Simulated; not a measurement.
## Au(111) / 3 × (3 Pt(111), 3 Au(111)) / Au(111): do interface resistances add?

Do coherent reflections add up in Au(111) / 3 × (3 Pt(111), 3 Au(111)) / Au(111)?

Calculated with an electronic-structure code; plane-wave DFT, PBE, PAW files; ballistic transport by layer matching (Landauer), zero bias.

## (1) The structure

The cell holds 23 atoms: 14 Au and 9 Pt. Its edges and angles: a = 2.884 Å, b = 2.884 Å, c = 51.836 Å, α = 88.4°, β = 91.6°, γ = 120.0°. It derives from Au and Pt. Regions: lead, 8 atoms (8 Au); films, 15 atoms (9 Pt and 6 Au). The structure is stacked along c, and the current runs across the ab planes.

## (2) With 3 films

The film is laid into the lead at the lead's in-plane lattice, and the cell closes on the lead's own image. The mesh across the current, 30×30, is finer than the density's, because channels open and close sharply across the zone. Energies from -1 to 1 eV in steps of 0.036 eV cover the slope of the Fermi function at 300 K, so the program can form a conductance.

input.yaml reads:

```yaml
crystal:
  lattice:
    - [2.8837582304, 0.0, 0.0]
    - [-1.4418791152, 2.4974078859, 0.0]
    - [-1.4418791152, 0.8324692953, 51.8088583073]
  atoms:
    - { symbol: Au, position: [0.0075745693, 0.9924254307, 0.022723708] }
    - { symbol: Au, position: [0.3560570413, 0.6439429587, 0.068171124] }
    - { symbol: Au, position: [0.7045395133, 0.2954604867, 0.11361854] }
    - { symbol: Au, position: [0.0530219853, 0.9469780147, 0.159065956] }
    - { symbol: Pt, position: [0.4006657431, 0.5993342569, 0.2019972293] }
    - { symbol: Pt, position: [0.7474707867, 0.2525292133, 0.24241236] }
    - { symbol: Pt, position: [0.0942758302, 0.9057241698, 0.2828274907] }
    - { symbol: Au, position: [0.441919588, 0.558080412, 0.325758764] }
    - { symbol: Au, position: [0.79040206, 0.20959794, 0.37120618] }
    - { symbol: Au, position: [0.138884532, 0.861115468, 0.416653596] }
    - { symbol: Pt, position: [0.4865282898, 0.5134717102, 0.4595848693] }
    - { symbol: Pt, position: [0.8333333333, 0.1666666667, 0.5] }
    - { symbol: Pt, position: [0.1801383769, 0.8198616231, 0.5404151307] }
    - { symbol: Au, position: [0.5277821347, 0.4722178653, 0.583346404] }
    - { symbol: Au, position: [0.8762646067, 0.1237353933, 0.62879382] }
    - { symbol: Au, position: [0.2247470787, 0.7752529213, 0.674241236] }
    - { symbol: Pt, position: [0.5723908364, 0.4276091636, 0.7171725093] }
    - { symbol: Pt, position: [0.91919588, 0.08080412, 0.75758764] }
    - { symbol: Pt, position: [0.2660009236, 0.7339990764, 0.7980027707] }
    - { symbol: Au, position: [0.6136446813, 0.3863553187, 0.840934044] }
    - { symbol: Au, position: [0.9621271533, 0.0378728467, 0.88638146] }
    - { symbol: Au, position: [0.3106096253, 0.6893903747, 0.931828876] }
    - { symbol: Au, position: [0.6590920973, 0.3409079027, 0.977276292] }
kpoints:
  mp_grid: { grid: [15, 15, 1] }
hamiltonian:
  xc: pbe
scf:
  occupations: { method: fermi_dirac, width: 0.1 }
output:
  transmission: { leads: [[0, 1]], kmesh: [30, 30], e_range: [-1.0, 1.0], de: 0.036 }
  write_potential: true
  write_density: true
  volumetric_format: npy
  elf: true
```

Run with:

```console
$ dft run input.yaml --threads 4 --pin off --max-ram 8192MiB --backend cpu --events-out ev --progress --plain --runs-dir out
```

Numbers of over 12 decimals in the logs are rounded to 6 here.

Output:

```text
Warning: crystal.symmetry: narrowed to the stabiliser of the k-point mesh — unitary ops 12 → 4; excluded 8 operations that carry a point of the 15×15×1 mesh (shift [0, 0, 0]) off the mesh (the run samples exactly the mesh kpoints.mp_grid names, as under crystal.symmetry.detect: false, and its converged state has the mesh's symmetry, not the crystal's; ε∞, the Born charges and the force constants of a linear response (`dielectric:` by the response, `phonons.method: dfpt`) are averaged over those of the crystal's operations that the state keeps within a tolerance, where `mesh_tensors`, `unaveraged_element` or `gamma_mean_max_change_ev_ang2` stands beside them; [rest of the remark cut]
Engine: dft, aarch64-unknown-linux-gnu
Pseudopotentials: kind: paw
Pseudopotential: Au, paw, valence charge 19, recommended cutoff 420 eV (normal), Au.paw
Pseudopotential: Pt, paw, valence charge 18, recommended cutoff 420 eV (normal), Pt.paw
Functional definition: PBE
  parameter kappa = 0.804
  parameter beta = 0.066725
  exchange = pbe_x(kappa = kappa, mu = beta*pi^2/3)
  correlation = pbe_c(beta = beta)
Crystal: 23 atoms, lattice volume = 373.123 Å³
Basis set: ecut = 420 eV, 7295 PW (Γ)
Bands: 257, of which v1, the nominal top of the filled ones, is band 214 counted from 1 (213 counted from 0)
Symmetry: 4 space group operations
k-points: 64 of 225
Non-local potential: Au, projectors of the file, l = 0: 3, l = 1: 2, l = 2: 2, l = 3: 1
Non-local potential: Pt, projectors of the file, l = 0: 3, l = 1: 2, l = 2: 2, l = 3: 1
PAW form: soft (Blöchl's): semilocal exchange-correlation on the pseudo side does not see the compensation charge
PAW one-centre angular grid: Au, 590 points (default); XC on 64 Gauss nodes
PAW one-centre angular grid: Pt, 590 points (default); XC on 64 Gauss nodes
Initial density: superposition of atomic densities (neutral atoms: chi_scale 0, normalization atom), corrected by the library's trained network
Initial wavefunctions: pseudopotential atomic-orbital guess
Functional: x = pbe(κ = 0.804, μ = 0.219515), c = pbe(β = 0.066725)
SCF iter   1: F=—  HF=-296796.586373 eV  |F-HF|=—  |Δ(HF+E_count)|=         —  Δρ=4.95e-3  dr2=1.12e0  ethr=1.77e-3  ⟨swp⟩=4.9  Hψ=50759  notcnv=0  defer=1271
preconditioner: auto → Kerker (q_TF=auto, 2.791 Å⁻¹)  [metal: Δε(μ)=0.001 eV  Ē_g=10.119 eV  σ=0.100 eV  W_gap=0.00  n_scr=166 (ndim 8)  ℏωp=30.0 eV  f_vac=0.000  D(μ)=18.51/eV (n_scr^D=210)]
SCF iter   2: F=—  HF=-296796.593748 eV  |F-HF|=—  |Δ(HF+E_count)|=   7.37e-3  Δρ=2.72e-3  dr2=7.85e-1  ethr=2.61e-4  ⟨swp⟩=1.1  Hψ=18965  notcnv=0  defer=1361
SCF iter   3: F=—  HF=-296796.584520 eV  |F-HF|=—  |Δ(HF+E_count)|=   9.23e-3  Δρ=7.68e-4  dr2=2.75e-1  ethr=1.83e-4  ⟨swp⟩=1.0  Hψ=14790  notcnv=0  defer=1361
SCF iter   4: F=—  HF=-296796.581640 eV  |F-HF|=—  |Δ(HF+E_count)|=   2.88e-3  Δρ=3.69e-4  dr2=2.18e-2  ethr=6.43e-5  ⟨swp⟩=1.0  Hψ=14790  notcnv=0  defer=1361
SCF iter   5: F=—  HF=-296796.581582 eV  |F-HF|=—  |Δ(HF+E_count)|=   5.85e-5  Δρ=1.30e-4  dr2=5.08e-3  ethr=5.09e-6  ⟨swp⟩=1.0  Hψ=14790  notcnv=0  defer=1361
SCF iter   6: F=—  HF=-296796.581537 eV  |F-HF|=—  |Δ(HF+E_count)|=   4.51e-5  Δρ=6.13e-5  dr2=5.00e-4  ethr=1.19e-6  ⟨swp⟩=1.0  Hψ=14790  notcnv=0  defer=1361
SCF iter   7: F=—  HF=-296796.581513 eV  |F-HF|=—  |Δ(HF+E_count)|=   2.37e-5  Δρ=2.07e-5  dr2=1.64e-5  ethr=1.17e-7  ⟨swp⟩=1.0  Hψ=14790  notcnv=0  defer=1361
SCF iter   8: F=—  HF=-296796.581848 eV  |F-HF|=—  |Δ(HF+E_count)|=   3.35e-4  Δρ=6.71e-6  dr2=2.68e-6  ethr=3.84e-9  ⟨swp⟩=1.0  Hψ=15488  notcnv=0  defer=1382
SCF iter   9: F=—  HF=-296796.581848 eV  |F-HF|=—  |Δ(HF+E_count)|=   4.33e-8  Δρ=2.41e-6  dr2=5.46e-7  ethr=6.26e-10  ⟨swp⟩=1.0  Hψ=14790  notcnv=0  defer=1382
SCF iter  10: F=—  HF=-296796.581848 eV  |F-HF|=—  |Δ(HF+E_count)|=   1.36e-8  Δρ=9.14e-7  dr2=1.04e-7  ethr=1.28e-10  ⟨swp⟩=1.0  Hψ=14792  notcnv=0  defer=1382
SCF iter  11: F=-296796.581848 eV  HF=-296796.581848 eV  |F-HF|=2.10e-8  |Δ(HF+E_count)|=   3.49e-9  Δρ=4.25e-7  dr2=2.14e-8  ethr=2.34e-11  ⟨swp⟩=8.2  Hψ=45750  notcnv=0
SCF 1 converged in 11 iterations: F = -296796.581848 eV  dr2 = 2.14e-8
  greatest PAW one-centre occupation: 1.000 electrons in one spin orbital (limit 2), on the Au atom at site 19 (counted from 0), in its partial waves of l = 0
transmission: 2194 of 21931 steps passed
transmission: 4388 of 21931 steps passed
[...]
transmission: 21931 of 21931 steps passed
SCF converged after 11 iterations
Free energy (F): -296796.581848 eV
Harris-Foulkes:  -296796.581848 eV  (|F-HF|=2.10e-8)
Internal energy: -296795.993104 eV  (E = F + TS)
E sigma→0 (E₀):  -296796.287476 eV
Entropy (-TS):   -0.588744 eV (-25.598 meV/atom)
Fermi energy:    21.676425 eV
--- Per-component energies (eV) ---
  E_band       = -4032.410584
  E_kinetic    = 14223.063349
  E_local      = -37858.453119  (includes V_loc(G=0)·N_el)
  E_nonlocal   = 2838.711386
  E_hartree    = 15505.390773
  E_xc         = -5555.886219
  E_vxc        = -6589.626951  (∫ρ·V_xc dr)
  E_paw        = -220980.270289  (= ΣΔE_a)
  E_vpaw       = -7656.910456  (= ΣTr[D̂ρ^β])
  E_aug_tail   = 0.022672  (compensation charges beyond the density's cutoff)
  E_ewald      = -64968.571657
  E_smearing   = -0.588744  (= −TS)
  E_closure    = 0.000000  (closes the sum)
  Σ components = -296796.581848   (vs F -296796.581848, Δ=0.00e0)
--- Band table (eV; the first three rows and the last of 64) ---
  k-point 0: bands = [... 210 lower, 20.0885, 20.0885, 20.0899, 20.0899, 20.2419, 20.3481, 20.3481, 20.3754, ... 39 higher]
  k-point 1: bands = [... 210 lower, 20.0576, 20.0685, 20.0710, 20.0780, 20.1751, 20.3169, 20.4117, 20.4327, ... 39 higher]
  k-point 2: bands = [... 210 lower, 20.0508, 20.0767, 20.1004, 20.1311, 20.4005, 20.5258, 20.5404, 20.5568, ... 39 higher]
  k-point 63: bands = [... 210 lower, 21.9503, 21.9621, 21.9748, 22.1635, 22.2069, 22.2642, 22.5051, 22.9215, ... 39 higher]
--- Transmission ---
  basis      : 61 plane waves across, 91 finite elements along
  points     : 241, standing for a mesh of 30 x 30
  filling    : by the input's occupations and mesh, since the crystals that have channels conduct as metals do. If one of these is a semiconductor, that mesh has misplaced its level
  energies   : 56 from -1.000000 to 0.980000 eV about the Fermi level, 0.036000 eV apart; the leads are filled to 0.000000 eV, and channels, transmission and decay are at 0.008000 eV
  crystal 0  : Au1, at the sites [0, 1], period 2.3546 Å, over 18.84 Å; its Hamiltonian steps by up to 7.8 meV
    offset         : up to 0.0000 Å between an atom of the period and one for which it stands
    filled         : 30.0 meV over the level at which it is neutral
    channels       : 7.966667e-1 a spin
    conductance    : 8.5460e14 S/m² at 300 K; may be off by some 0.0 % by where its bands' edges are placed, 4.1 % from the k-mesh, 0.3 % from the distance to neutral
    slowest decay  : 0.0835 /Å at (-0.0667, 0.0667)
  junction   : crystal 0 to crystal 0, 0.70 to 50.15 Å
    transmission   : 5.188390e-1 a spin
    conductance    : 5.6353e14 S/m² at 300 K (5.9297e14 on every other point, 5.6112e14 on every other energy)
    error estimate : 0.4 % from the energy spacing and 0.0 % from band edges of the leads and from resonances (wavevectors taken as independent; lower de), 6.7 % from the k-mesh, 8.0 % from the steps of its leads' Hamiltonians or their offsets (lay more layers), 0.6 % from the distance to neutral
    resistance     : 6.0441e-4 Ω µm² beyond half of each lead's own
```

It took 37 min on 4 threads of Arm Neoverse N1, shared host; peak memory 4.5 GiB.

In the SCF lines HF is the Harris–Foulkes energy and dr2 the Hartree energy of the density residual, in eV; the loop may stop once dr2 is under the threshold and the program's other checks hold. Hψ counts applications of the Hamiltonian.

This step gave:

```
free energy                                                                : -296796.5818 eV
energy at zero smearing                                                    : -296796.2875 eV
Fermi energy                                                               : 21.68 eV
cell area                                                                  : 7.202 Å²
step of the lead's potential                                               : 7.8 meV
ballistic conductance of the lead                                          : 8.55e14 S/m²
estimated errors of the lead's conductance                                 : 0, 4.1, 0.3 % (band edges, k-mesh, distance from neutral)
lead conductance per cell                                                  : 0.7944 G₀
conductance of the junction                                                : 5.64e14 S/m²
junction conductance per cell                                              : 0.5238 G₀
estimated errors of the junction's conductance                             : 0.4, 0, 6.7, 8, 0.6 % (energy step, band edges, k-mesh, leads' steps, distance from neutral)
area resistance that the stack adds (contact term taken off, spin by spin) : 0.6044 fΩ m²
```

Per spin. Transmission, zone mean against energy, zero at the Fermi level:

energy (eV), transmission, zone mean and a bar from the least value:
```
   -1.000      0.432 
   -0.892      0.532 ############
   -0.820      0.515 ##########
   -0.712      0.582 ##################
   -0.676      0.583 ##################
   -0.640      0.563 ###############
   -0.532      0.512 #########
   -0.424      0.523 ###########
   -0.352      0.528 ###########
   -0.244      0.499 ########
   -0.136      0.537 ############
   -0.064      0.519 ##########
    0.008      0.519 ##########
    0.044      0.574 #################
    0.116      0.544 #############
    0.224      0.582 ##################
    0.296      0.603 ####################
    0.332      0.589 ##################
    0.404      0.564 ################
    0.476      0.631 #######################
    0.512      0.612 #####################
    0.620      0.636 ########################
    0.692      0.614 #####################
    0.800      0.630 #######################
    0.872      0.669 ############################
    0.908      0.688 ##############################
    0.980      0.675 #############################
```

Per spin. Open channels, zone mean, lead against energy, zero at the Fermi level:

energy (eV), open channels, zone mean, lead and a bar from the least value:
```
   -1.000      0.657 
   -0.892      0.683 ####
   -0.820      0.710 #######
   -0.712      0.723 #########
   -0.640      0.723 #########
   -0.532      0.737 ###########
   -0.424      0.750 #############
   -0.352      0.777 ################
   -0.244      0.783 #################
   -0.136      0.783 #################
   -0.064      0.783 #################
    0.008      0.797 ###################
    0.044      0.797 ###################
    0.116      0.783 #################
    0.224      0.843 #########################
    0.332      0.837 #########################
    0.404      0.837 #########################
    0.512      0.837 #########################
    0.620      0.837 #########################
    0.692      0.837 #########################
    0.800      0.863 ############################
    0.872      0.877 ##############################
    0.980      0.873 ##############################
```

Transmission over k1 and k2. At 0.0080 eV from the Fermi level.

Values, 12 rows by 16 columns, each cell a mean:
```
0.37 0.71 0.81 0.58 0.58 0.55 0.68 0.74 0.60 0.17 0.00 0.00 0.00 0.00 0.00 0.00
0.65 0.78 0.88 0.98 0.91 0.81 0.89 0.94 0.87 0.78 0.43 0.04 0.00 0.00 0.00 0.00
0.41 0.49 0.97 0.96 0.88 0.75 0.79 0.83 0.99 0.95 0.65 0.35 0.05 0.00 0.00 0.00
0.52 0.48 0.83 0.71 0.84 0.79 0.28 0.43 0.89 0.75 0.76 0.73 0.42 0.23 0.00 0.00
0.55 0.67 0.91 0.76 0.70 0.18 0.40 0.09 0.44 0.25 0.74 0.73 0.89 0.66 0.45 0.01
0.57 0.83 0.93 0.94 0.87 0.51 0.44 0.00 0.02 0.21 0.60 0.85 0.98 0.94 0.85 0.42
0.42 0.39 0.82 0.96 0.87 0.72 0.17 0.09 0.12 0.18 0.05 0.52 0.81 0.92 0.88 0.73
0.26 0.00 0.44 0.59 0.81 0.74 0.74 0.42 0.53 0.11 0.36 0.58 0.86 0.72 0.90 0.50
0.01 0.00 0.00 0.09 0.43 0.71 0.80 0.83 0.91 0.61 0.72 0.83 0.83 0.80 0.90 0.49
0.12 0.00 0.00 0.00 0.04 0.43 0.68 0.97 0.98 0.81 0.74 0.70 0.95 0.98 0.91 0.53
0.16 0.00 0.00 0.00 0.00 0.04 0.37 0.72 0.86 0.91 0.79 0.76 0.80 0.82 0.82 0.85
0.62 0.05 0.22 0.05 0.01 0.15 0.12 0.47 0.62 0.57 0.55 0.41 0.36 0.54 0.66 0.37
```
Columns: k1 (b1) from -0.5 to 0.467; rows upwards: k2 (b2) from -0.5 to 0.467.

Open channels over k1 and k2. At 0.0080 eV from the Fermi level.

Ten even steps from '0' (0.00) to '9' (1.00), each cell a mean:
```
999999999999999999900000000079
999999999999999999900000000004
999999999999999999970000000000
999999999999999999999300000000
999999999999999999999960000000
999999999999999999999998100000
999999999999999999999999930000
999999999999999999999999996000
999999999999977799999999999999
999999999999900059999999999999
999999999999900002999999999999
999999999999992000999999999999
999999999999999555999999999999
911199999999999999999999999999
900006999999999999999999999999
900000399999999999999999999999
900000018999999999999999999999
900000000599999999999999999999
900000000039999999999999999999
910000000000999999999999999999
994000000000999999999999999999
999777777777999999999999999999
```
Columns: k1 (b1) from -0.5 to 0.467; rows upwards: k2 (b2) from -0.5 to 0.467.

ELF in the ca plane at fractional y = 0.038, with atoms of Au and Pt within 0.2 Å of it. It is the smooth field of the valence electrons, not physical close to the nuclei.

Ten even steps from '0' (0.12) to '9' (0.71), each cell a mean:
```
87411111000122111467631122111244222355321111
64211121111344321234321122222467532222110111
22101232112466521111111122222478732221100111
11001333112466521111111122222477532222211111
22111222111355321234321122212344322356421111
65211111101222211467642122111122223688631111
87411111000011112589752111100011223799732111
97521111000011112589752111100112223688631111
```
Columns run along c (16.0 Å, from fractional 0.03 to 0.33 of the cell), rows up along a (2.9 Å).

Electrostatic potential energy in the ca plane at fractional y = 0.038, with atoms of Au and Pt within 0.2 Å of it. With pseudopotentials it is smooth inside the atoms' cores, unlike the true potential.

Ten even steps from '0' (-31 eV) to '9' (24 eV), each cell a mean:
```
01699999999988999621369999999865788644799999
35899989999755799876799999998621379988999999
88999878998522589999999988898400169999999999
99999877998522589999999998898510379988999999
88999888999744799875789999999855788633699999
35899999999988999621269999999998997200279999
01699999999999998300048999999999996000179999
00489999999999998300048999999999997200279999
```
Columns run along c (16.0 Å, from fractional 0.03 to 0.33 of the cell; values clipped at the 3rd and 97th percentile), rows up along a (2.9 Å).

Valence density in the ca plane at fractional y = 0.038, with atoms of Au and Pt within 0.2 Å of it. It is the smooth field of the valence electrons, not physical close to the nuclei.

Values in units of 1e0 e/Å³, 5 rows by 16 columns, each cell a mean:
```
4.4 0.3 0.3 0.2 0.6 0.4 1.8 2.3 0.3 0.3 0.5 1.6 0.6 1.3 0.3 0.3
0.6 0.3 0.6 0.3 2.7 1.2 0.3 0.3 0.3 0.5 1.2 4.5 0.6 0.3 0.2 0.3
0.3 0.3 0.7 0.3 2.4 1.0 0.4 0.5 0.3 0.4 0.8 2.3 0.6 1.1 0.3 0.3
2.5 0.3 0.3 0.2 0.5 0.3 2.8 3.9 0.3 0.3 0.2 0.4 1.3 5.9 0.8 0.3
7.5 0.3 0.2 0.1 0.2 0.3 5.1 6.7 0.4 0.2 0.2 0.3 1.4 6.3 0.8 0.3
```
Columns run along c (16.0 Å, from fractional 0.03 to 0.33 of the cell), rows up along a (2.9 Å).

The lead's potential steps by 7.8 meV from period to period, small in itself. The program estimates the junction's conductance to 6.7 % from the k-mesh, 0.6 % from the leads' distance from neutral and 8 % from their steps.

By hand: 1/G − 1/G_lead = 1/0.5635 − 1/0.8546 = 0.604 fΩ m² with G in 10¹⁵ S/m².

[end of part 1 of 2]

[Logs are printed without paths, hosts, clocks, repeated set-up lines and the standing remarks that a program may print on its own settings, such as how far it seeks lower states.]

[Hosts, paths, dates, database ids (printed as entryN), source tags and the programs' standing remarks are cut or masked in the printed files.]
